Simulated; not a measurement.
# The stack of H-CC-H chair under H-CC-F chair, shifted by two thirds of the diagonal between two gates

How do the bands of the stack of H-CC-H chair under H-CC-F chair, shifted by two thirds of the diagonal follow a displacement field between two gates?

Program: an electronic-structure code. Level of theory: plane-wave DFT, PBE-D3(BJ), built-in PAW. Results are calculated unless marked as measured.

**1. The structure**

The cell holds 8 atoms: 3 H, 4 C and 1 F. Cell: a = 2.508 Å, b = 2.508 Å, c = 47.153 Å, α = 90.0°, β = 90.0°, γ = 120.0°. Regions: layer 1: H-CC-H chair, 4 atoms (2 H and 2 C); layer 2: H-CC-F chair, 4 atoms (1 F, 2 C and 1 H). Vacuum lies along c.

**2. Relaxation**

The starting cell is a guess, so the in-plane lattice and the atoms are relaxed first, with the slab cut off from its images along the normal.

Input file input.yaml:

```yaml
crystal:
  lattice:
    - [2.508, 0.0, 0.0]
    - [-1.254, 2.1719917127, 0.0]
    - [0.0, 0.0, 47.153333335]
  atoms:
    - { symbol: H, position: [0.6666666667, 0.3333333333, 0.4146048353] }
    - { symbol: C, position: [0.6666666667, 0.3333333333, 0.4372967624] }
    - { symbol: C, position: [0.3333333333, 0.6666666667, 0.4480418493] }
    - { symbol: H, position: [0.3333333333, 0.6666666667, 0.4707337763] }
    - { symbol: F, position: [0.3333333333, 0.6666666667, 0.5237522974] }
    - { symbol: C, position: [0.3333333333, 0.6666666667, 0.5519581507] }
    - { symbol: C, position: [0.0, 0.0, 0.5627032376] }
    - { symbol: H, position: [0.0, 0.0, 0.5853951647] }
  periodic: [true, true, false]
kpoints:
  mp_grid: { grid: [18, 18, 1] }
hamiltonian:
  xc: pbe
  dispersion: d3bj
scf:
  occupations: { method: fermi_dirac, width: 0.05 }
  convergence: { dr2_threshold: 1.0e-09 }
relax:
  f_tol: 0.004
  max_steps: 90
  cell: {}
output:
  write_potential: true
  write_density: true
  volumetric_format: npy
```

Command:

```console
$ dft run input.yaml --threads 2 --pin off --max-ram 3072MiB --backend cpu --events-out ev --progress --plain --runs-dir out
```

Numbers of over 12 decimals in the logs are rounded to 6 here.

What it wrote:

```text
Warning: relax.cell: scf.convergence.dr2_threshold = 1e-9 eV is looser than the 2.45456866158e-10 eV advised for a relaxation that steers and ends on the stress (1e-10 eV for each atom of the cell: 8, times the square of relax.cell.stress_2d_tol = 0.05 N/m over 18.1 Å (the atoms' height at the walk's start and 5 Å past either face), 2.770e-2 GPa, over a crystal's default 0.05). What an SCF threshold leaves in a stress goes as its square root, and in the free energy as the threshold itself, and one threshold admits the most on a small cell: [figures from the program's tests cut] Set scf.convergence.dr2_threshold to 2.45456866158e-10 eV or tighter. [rest of the remark cut]
Engine: dft, x86_64-unknown-linux-gnu
Pseudopotentials: kind: paw
Pseudopotential: H, paw, valence charge 1, recommended cutoff 420 eV (normal), H.paw
Pseudopotential: C, paw, valence charge 4, recommended cutoff 420 eV (normal), C.paw
Pseudopotential: F, paw, valence charge 7, recommended cutoff 420 eV (normal), F.paw
Functional definition: PBE
  parameter kappa = 0.804
  parameter beta = 0.066725
  exchange = pbe_x(kappa = kappa, mu = beta*pi^2/3)
  correlation = pbe_c(beta = beta)
Crystal: 8 atoms, lattice volume = 256.861 Å³
Basis set: ecut = 420 eV, 5011 PW (Γ), exchange–correlation on 36×36×640 points (8 copies of the dense FFT grid, shifted against one another)
Bands: 21, of which v1, the nominal top of the filled ones, is band 13 counted from 1 (12 counted from 0)
Symmetry: 6 space group operations
Space group: P3m1 (ITA 156), of the structure as read, at distance tolerance 6.4e-5 Å
k-points: 37 of 324 (time reversal used)
Non-local potential: H, projectors of the file, l = 0: 2, l = 1: 1
Non-local potential: C, projectors of the file, l = 0: 2, l = 1: 2, l = 2: 1
Non-local potential: F, projectors of the file, l = 0: 2, l = 1: 2, l = 2: 1
PAW form: soft (Blöchl's): semilocal exchange-correlation on the pseudo side does not see the compensation charge
PAW one-centre angular grid: H, 110 points (default); XC on 64 Gauss nodes
PAW one-centre angular grid: C, 110 points (default); XC on 64 Gauss nodes
PAW one-centre angular grid: F, 110 points (default); XC on 64 Gauss nodes
Initial density: superposition of atomic densities (neutral atoms: chi_scale 0, normalization atom), corrected by the library's trained network
Initial wavefunctions: pseudopotential atomic-orbital guess
Functional: x = pbe(κ = 0.804, μ = 0.219515), c = pbe(β = 0.066725)
SCF iter   1: F=—  HF=-1859.702799 eV  |F-HF|=—  |Δ(HF+E_count)|=         —  Δρ=3.15e-3  dr2=1.96e-1  ethr=1.77e-3  ⟨swp⟩=12.4  Hψ=6558  notcnv=0  defer=16
preconditioner: auto → Resta (q_TF=auto, 1.863 Å⁻¹)  ε∞=1.6  [insulator: Δε(μ)=2.179 eV  Ē_g=14.916 eV  σ=0.050 eV  W_gap=1.00  n_scr=26 (ndim 8)  ℏωp=11.4 eV  f_vac=0.770  D(μ)=0.00/eV (n_scr^D=0)  ε∞_Penn≈1.6  vacuum switching on, ρ_ref=1.6e-2 e/Å³]
SCF iter   2: F=—  HF=-1859.666555 eV  |F-HF|=—  |Δ(HF+E_count)|=   3.62e-2  Δρ=4.16e-3  dr2=7.52e-1  ethr=7.52e-4  ⟨swp⟩=3.8  Hψ=1650  notcnv=0  defer=107  recentre
preconditioner: auto → LDOS  [metal: Δε(μ)=0.057 eV  Ē_g=14.137 eV  σ=0.050 eV  W_gap=0.27  n_scr=26 (ndim 8)  ℏωp=11.4 eV  f_vac=0.773  D(μ)=0.62/eV (n_scr^D=8)  β→1.0]
SCF iter   3: F=—  HF=-1859.679591 eV  |F-HF|=—  |Δ(HF+E_count)|=   1.30e-2  Δρ=2.09e-3  dr2=1.41e-1  ethr=7.52e-4  ⟨swp⟩=3.0  Hψ=1554  notcnv=0  defer=85
SCF iter   4: F=—  HF=-1859.651326 eV  |F-HF|=—  |Δ(HF+E_count)|=   2.83e-2  Δρ=1.52e-3  dr2=6.81e-2  ethr=5.42e-4  ⟨swp⟩=2.2  Hψ=1274  notcnv=0  defer=93
SCF iter   5: F=—  HF=-1859.644724 eV  |F-HF|=—  |Δ(HF+E_count)|=   6.60e-3  Δρ=1.35e-3  dr2=1.97e-1  ethr=2.62e-4  ⟨swp⟩=4.9  Hψ=1664  notcnv=0  defer=108  recentre
SCF iter   6: F=—  HF=-1859.638772 eV  |F-HF|=—  |Δ(HF+E_count)|=   5.95e-3  Δρ=6.16e-4  dr2=2.48e-2  ethr=2.62e-4  ⟨swp⟩=2.9  Hψ=1328  notcnv=0  defer=93
SCF iter   7: F=—  HF=-1859.636816 eV  |F-HF|=—  |Δ(HF+E_count)|=   1.96e-3  Δρ=1.64e-4  dr2=3.33e-3  ethr=9.56e-5  ⟨swp⟩=2.2  Hψ=952  notcnv=0  defer=93
SCF iter   8: F=—  HF=-1859.636690 eV  |F-HF|=—  |Δ(HF+E_count)|=   1.26e-4  Δρ=8.23e-5  dr2=7.11e-4  ethr=1.28e-5  ⟨swp⟩=2.0  Hψ=1210  notcnv=0  defer=85
SCF iter   9: F=—  HF=-1859.636665 eV  |F-HF|=—  |Δ(HF+E_count)|=   2.48e-5  Δρ=1.74e-5  dr2=2.82e-5  ethr=2.73e-6  ⟨swp⟩=1.9  Hψ=923  notcnv=0  defer=85
SCF iter  10: F=—  HF=-1859.636548 eV  |F-HF|=—  |Δ(HF+E_count)|=   1.17e-4  Δρ=4.00e-5  dr2=1.89e-4  ethr=1.08e-7  ⟨swp⟩=2.2  Hψ=960  notcnv=0  defer=85
SCF iter  11: F=—  HF=-1859.636540 eV  |F-HF|=—  |Δ(HF+E_count)|=   7.59e-6  Δρ=2.13e-5  dr2=5.07e-5  ethr=1.08e-7  ⟨swp⟩=1.2  Hψ=696  notcnv=0  defer=85
SCF iter  12: F=—  HF=-1859.636541 eV  |F-HF|=—  |Δ(HF+E_count)|=   1.11e-6  Δρ=8.54e-6  dr2=8.16e-6  ethr=1.08e-7  ⟨swp⟩=1.2  Hψ=711  notcnv=0  defer=85
SCF iter  13: F=—  HF=-1859.636541 eV  |F-HF|=—  |Δ(HF+E_count)|=   1.19e-7  Δρ=3.15e-6  dr2=5.09e-8  ethr=3.14e-8  ⟨swp⟩=1.4  Hψ=758  notcnv=0  defer=85
SCF iter  14: F=—  HF=-1859.636523 eV  |F-HF|=—  |Δ(HF+E_count)|=   1.83e-5  Δρ=1.14e-6  dr2=4.04e-8  ethr=1.96e-10  ⟨swp⟩=3.2  Hψ=1433  notcnv=0  defer=87
SCF iter  15: F=—  HF=-1859.636523 eV  |F-HF|=—  |Δ(HF+E_count)|=   1.09e-8  Δρ=5.59e-7  dr2=2.46e-9  ethr=1.55e-10  ⟨swp⟩=2.8  Hψ=977  notcnv=0  defer=87
SCF iter  16: F=-1859.636523 eV  HF=-1859.636523 eV  |F-HF|=7.73e-12  |Δ(HF+E_count)|=   1.08e-9  Δρ=1.27e-7  dr2=4.77e-10  ethr=3.85e-12  ⟨swp⟩=10.0  Hψ=4707  notcnv=0
SCF 1 converged in 16 iterations: F = -1859.636523 eV  dr2 = 4.77e-10
  greatest PAW one-centre occupation: 0.935 electrons in one spin orbital (limit 2), on the F atom at site 4 (counted from 0), in its partial waves of l = 0
relax step   1: F+E_penalty+E_count = -1859.63652320 eV  Δ(F+E_penalty+E_count) = +0.000e0 eV  max|allowed force component| = 2.245e0 eV/Å  Δτ_max = 0.0000 Å  P = +8.388 N/m  Ω = 256.861 Å³  fix = [c, alpha, beta]  reactions: c +0.000 N/m  (16 SCF iters, accepted)
Crystal: 8 atoms, lattice volume = 264.040 Å³
Basis set: ecut = 420 eV, 5239 PW (Γ), exchange–correlation on 36×36×640 points (8 copies of the dense FFT grid, shifted against one another)
Initial density: handed on by an earlier stage of this run
Initial wavefunctions: those handed on with the density
iter 1 solved again at ethr=3.93e-4 eV; its pass at ethr=3.10e-3 eV (dr2=1.02e-1 eV) is discarded
SCF iter   1: F=—  HF=-1859.804555 eV  |F-HF|=—  |Δ(HF+E_count)|=         —  Δρ=7.04e-3  dr2=1.05e-1  ethr=3.93e-4  ⟨swp⟩=3.6  Hψ=6037  notcnv=0
[...]
relax step   8: F+E_penalty+E_count = -1859.81012528 eV  Δ(F+E_penalty+E_count) = +2.546e-4 eV  max|allowed force component| = 3.018e-3 eV/Å  Δτ_max = 0.0014 Å  P = +0.015 N/m  Ω = 265.017 Å³  energy of the carried Pulay correction = -3.226e-4 eV  fix = [c, alpha, beta]  reactions: c +0.000 N/m  (9 SCF iters, accepted)
iter 1 solved again at ethr=1.20e-6 eV; its pass at ethr=3.10e-3 eV (dr2=3.13e-4 eV) is discarded
SCF iter   1: F=—  HF=-1859.810346 eV  |F-HF|=—  |Δ(HF+E_count)|=         —  Δρ=3.27e-5  dr2=1.02e-4  ethr=1.20e-6  ⟨swp⟩=4.9  Hψ=9611  notcnv=0
preconditioner: auto → LDOS  [metal: Δε(μ)=0.095 eV  Ē_g=14.016 eV  σ=0.050 eV  W_gap=0.44  n_scr=26 (ndim 8)  ℏωp=11.2 eV  f_vac=0.771  D(μ)=0.32/eV (n_scr^D=6)  β→1.0]
SCF iter   2: F=—  HF=-1859.810575 eV  |F-HF|=—  |Δ(HF+E_count)|=   2.28e-4  Δρ=2.47e-5  dr2=7.38e-5  ethr=3.93e-7  ⟨swp⟩=2.7  Hψ=1064  notcnv=0  defer=1
SCF iter   3: F=—  HF=-1859.810479 eV  |F-HF|=—  |Δ(HF+E_count)|=   9.59e-5  Δρ=1.22e-5  dr2=1.55e-5  ethr=2.84e-7  ⟨swp⟩=1.9  Hψ=914  notcnv=0  defer=3
SCF iter   4: F=—  HF=-1859.810489 eV  |F-HF|=—  |Δ(HF+E_count)|=   1.01e-5  Δρ=6.18e-6  dr2=5.25e-6  ethr=5.96e-8  ⟨swp⟩=1.5  Hψ=807  notcnv=0  defer=3
SCF iter   5: F=—  HF=-1859.810484 eV  |F-HF|=—  |Δ(HF+E_count)|=   4.68e-6  Δρ=4.33e-6  dr2=2.28e-6  ethr=2.02e-8  ⟨swp⟩=1.4  Hψ=821  notcnv=0  defer=3
SCF iter   6: F=—  HF=-1859.810473 eV  |F-HF|=—  |Δ(HF+E_count)|=   1.06e-5  Δρ=3.40e-6  dr2=1.48e-6  ethr=8.77e-9  ⟨swp⟩=1.6  Hψ=802  notcnv=0  defer=3
SCF iter   7: F=—  HF=-1859.810475 eV  |F-HF|=—  |Δ(HF+E_count)|=   1.56e-6  Δρ=2.70e-6  dr2=9.75e-7  ethr=5.68e-9  ⟨swp⟩=1.2  Hψ=778  notcnv=0  defer=3
SCF iter   8: F=—  HF=-1859.810478 eV  |F-HF|=—  |Δ(HF+E_count)|=   2.74e-6  Δρ=1.48e-6  dr2=2.79e-7  ethr=3.75e-9  ⟨swp⟩=1.3  Hψ=786  notcnv=0  defer=3
SCF iter   9: F=—  HF=-1859.810477 eV  |F-HF|=—  |Δ(HF+E_count)|=   3.30e-7  Δρ=1.17e-6  dr2=1.91e-7  ethr=1.07e-9  ⟨swp⟩=1.5  Hψ=832  notcnv=0  defer=3
SCF iter  10: F=—  HF=-1859.810478 eV  |F-HF|=—  |Δ(HF+E_count)|=   7.47e-7  Δρ=1.84e-7  dr2=1.37e-9  ethr=7.36e-10  ⟨swp⟩=1.3  Hψ=802  notcnv=0  defer=3
iter 11 met the thresholds in force, and the SCF goes on: an eigenvalue changes by 2.70 meV, over its tolerance of 1.16 meV (output.eigenvalues, Limitations)
SCF iter  11: F=-1859.810478 eV  HF=-1859.810478 eV  |F-HF|=3.52e-9  |Δ(HF+E_count)|=   3.76e-9  Δρ=1.21e-7  dr2=1.81e-10  ethr=3.85e-12  ⟨swp⟩=18.2  Hψ=6650  notcnv=0
iter 12 met the thresholds in force, and the SCF goes on: an eigenvalue changes by 1.16 meV, over its tolerance of 1.03 meV (output.eigenvalues, Limitations)
SCF iter  12: F=-1859.810478 eV  HF=-1859.810478 eV  |F-HF|=1.80e-9  |Δ(HF+E_count)|=   1.85e-9  Δρ=8.33e-8  dr2=2.64e-11  ethr=1.00e-12  ⟨swp⟩=6.7  Hψ=4311  notcnv=0
Mixer restart at iter 12: flushing history
SCF iter  13: F=-1859.810478 eV  HF=-1859.810478 eV  |F-HF|=1.12e-9  |Δ(HF+E_count)|=   1.89e-9  Δρ=1.78e-7  dr2=1.19e-9  ethr=1.00e-12  ⟨swp⟩=2.0  Hψ=1190  notcnv=0  κ⁻¹=1.0e0(r=1)
SCF iter  14: F=-1859.810478 eV  HF=-1859.810478 eV  |F-HF|=5.30e-10  |Δ(HF+E_count)|=  7.66e-11  Δρ=1.21e-7  dr2=5.59e-10  ethr=1.00e-12  ⟨swp⟩=7.7  Hψ=4622  notcnv=0
SCF 9 converged in 14 iterations: F = -1859.810478 eV  dr2 = 5.59e-10
relax step   9: F+E_penalty+E_count = -1859.81047821 eV  Δ(F+E_penalty+E_count) = -3.529e-4 eV  max|allowed force component| = 3.054e-3 eV/Å  Δτ_max = 0.0000 Å  P = +0.021 N/m  Ω = 265.017 Å³  fix = [c, alpha, beta]  reactions: c +0.000 N/m  stress off target by 2.08e-2 N/m on what of the cell is left free  SCF on the basis re-selected at this cell (its energy is not comparable with the rows above)  (14 SCF iters)
basis re-selected at this cell: Δ(F+E_penalty+E_count) = -3.529e-4 eV, ΔP = +0.005 N/m vs the last step (what re-selecting the basis moved, of the pressure what is left beyond the Pulay correction that the steps carried, after the strain that the cell walked since its last selection, with what the two solves' SCF thresholds leave and, on support functions, any second-order correction that the steps lacked; it is no m [...]
WARN: The output density's exchange-correlation potential varies sharply where the density is thin. Do not read a vacuum level from v_tot or v_xc, or from such a field of the output density. On a cell that repeats whose density bears no net charge and no dipole along the vacuum's axis use v_es (v_loc + v_h of the components); under efield.dipole_correction with no amplitude use v_es + v_field, which holds any externa [...]
SCF converged after 14 iterations
an eigenvalue changed by more than its tolerance at an iteration that met the thresholds in force, so the SCF went on 2 times, its first undamped step at iteration 12: the last check found none over its tolerance
Free energy (F): -1859.810478 eV
Harris-Foulkes:  -1859.810478 eV  (|F-HF|=5.30e-10)
Internal energy: -1859.808037 eV  (E = F + TS)
E sigma→0 (E₀):  -1859.809257 eV
Entropy (-TS):   -0.002442 eV (-0.305 meV/atom)
Fermi energy:    -3.150393 eV
--- Per-component energies (eV) ---
  E_band       = -334.525625
  E_kinetic    = 613.401525
  E_local      = -97736.062110  (includes V_loc(G=0)·N_el)
  E_nonlocal   = 185.259776
  E_hartree    = 48537.007272
  E_xc         = -299.892480
  E_vxc        = -376.526320  (∫ρ·V_xc dr)
  E_paw        = -598.949035  (= ΣΔE_a)
  E_vpaw       = -94.609025  (= ΣTr[D̂ρ^β])
  E_aug_tail   = -0.001986  (compensation charges beyond the density's cutoff)
  E_ewald      = 47440.024403
  E_disp       = -0.595402  (pairwise vdW)
  E_smearing   = -0.002442  (= −TS)
  E_closure    = -0.000000  (closes the sum)
  Σ components = -1859.810478   (vs F -1859.810478, Δ=0.00e0)
--- Forces (eV/Å), atoms counted from 1 ---
  atom   1  H      0.00000000    -0.00000000     0.00116133
  atom   2  C      0.00000000     0.00000000     0.00013070
  atom   3  C     -0.00000000    -0.00000000     0.00086759
  atom   4  H      0.00000000     0.00000000    -0.00177113
  atom   5  F      0.00000000    -0.00000000    -0.00305568
  atom   6  C      0.00000000     0.00000000     0.00045710
  atom   7  C      0.00000000    -0.00000000     0.00201866
  atom   8  H      0.00000000     0.00000000     0.00018140
  max |Σ_I F_I| component: 1.00e-5 eV/Å
--- 2D stress c σ (N/m, compression-positive) ---
        0.020817      -0.000000      -0.000000
       -0.000000       0.020817       0.000000
       -0.000000       0.000000       0.000000
  P = ½ c Tr σ = 0.0208 N/m
--- Band table (eV; the first three rows and the last of 37) ---
  k-point 0: bands = [... 9 lower, -5.9157, -5.8414, -3.1906, -3.1000, -3.1000, -1.8700, -1.2876, -0.5282, ... 4 higher]
  k-point 1: bands = [... 9 lower, -6.0109, -5.8113, -3.4559, -3.2466, -3.0953, -1.7725, -1.1889, -0.4246, ... 4 higher]
  k-point 2: bands = [... 9 lower, -6.2522, -5.7336, -4.3881, -3.6345, -2.8224, -1.4853, -0.8993, -0.1297, ... 4 higher]
  k-point 36: bands = [... 9 lower, -9.3742, -8.4549, -7.1324, -7.1029, 2.1291, 2.6342, 4.3290, 5.0113, ... 4 higher]
  the weakly bound empty levels are not read free of the cell's end (no_gap_told)
--- Relaxed structure (7 steps of the walk, 7 accepted, 2 SCFs on fresh bases) ---
  F+E_penalty+E_count = -1859.81047821 eV   max|allowed force component| = 3.054e-3 eV/Å   (the final SCF, on the basis selected at the relaxed cell)
  cell:  # Å, volume = 265.0171 Å³
    - [2.547507, 0, 0]
    - [-1.273754, 2.206206, 0]
    - [0, 0, 47.153333335]
  atoms:
    - { symbol: H, position: [0.666667, 0.333333, 0.412926] }
    - { symbol: C, position: [0.666667, 0.333333, 0.436439] }
    - { symbol: C, position: [0.333333, 0.666667, 0.446220] }
    - { symbol: H, position: [0.333333, 0.666667, 0.469679] }
    - { symbol: F, position: [0.333333, 0.666667, 0.524492] }
    - { symbol: C, position: [0.333333, 0.666667, 0.553717] }
    - { symbol: C, position: [-1.5879048181562958e-17, -3.2381504885438706e-17, 0.563792] }
    - { symbol: H, position: [-1.4100771176747563e-17, -3.2381504885438725e-17, 0.587222] }
```

Elapsed: 68 s, on 2 threads of Intel Xeon Platinum 8488C (Sapphire Rapids), shared host; peak memory 0.64 GiB.

Step by step:

```csv
step,energy less that of the first step (eV),largest force component (eV/Å),volume (Å³)
1,0.0000,2.2447,256.86
2,-0.1429,0.9234,264.04
3,-0.1631,0.2490,264.72
4,-0.1636,0.0581,264.89
5,-0.1638,0.0067,264.75
6,-0.1638,0.0006,264.71
7*,-0.1739,0.0039,264.71
8,-0.1736,0.0030,265.02
9*,-0.1740,0.0031,265.02
```

Relaxation steps marked * repeat the geometry before them on a plane-wave basis chosen anew for their cell, so energy and pressure can jump there.

Forces are held to the 6 operations that the run works with; a distortion that breaks them can't arise in this run.

| cell as run | before | after | change |
| --- | --- | --- | --- |
| a (Å) | 2.508 | 2.548 | +1.6 % |
| b (Å) | 2.508 | 2.548 | +1.6 % |

The atoms that moved most (Å, along periodic axes as changes of fractional coordinates times the final cell, across vacuum about the mean position):

| atom | dx | dy | dz | length |
| --- | --- | --- | --- | --- |
| H8 | 0.000 | 0.000 | 0.086 | 0.086 |
| C3 | 0.000 | 0.000 | -0.086 | 0.086 |
| C6 | 0.000 | 0.000 | 0.083 | 0.083 |
| H1 | 0.000 | 0.000 | -0.079 | 0.079 |
| C7 | 0.000 | 0.000 | 0.051 | 0.051 |
| H4 | 0.000 | 0.000 | -0.050 | 0.050 |
| C2 | 0.000 | 0.000 | -0.040 | 0.040 |
| F5 | 0.000 | 0.000 | 0.035 | 0.035 |

This step gave:

| Item | Value |
| --- | --- |
| energy at zero smearing | -1859.8093 eV |

The lattice constant a goes from 2.508 to 2.548 Å.

(Part 1 of 3 ends here.)

[Logs are printed without paths, hosts, clocks, repeated set-up lines and the standing remarks that a program may print on its own settings, such as how far it seeks lower states.]

[Hosts, paths, dates, database ids (printed as entryN), source tags and the programs' standing remarks are cut or masked in the printed files.]

[Maps of the electrostatic potential energy from the program leave out the sawtooth potential of an applied field or a dipole correction, so their vacuum need not be flat; planar profiles and work functions include it.]
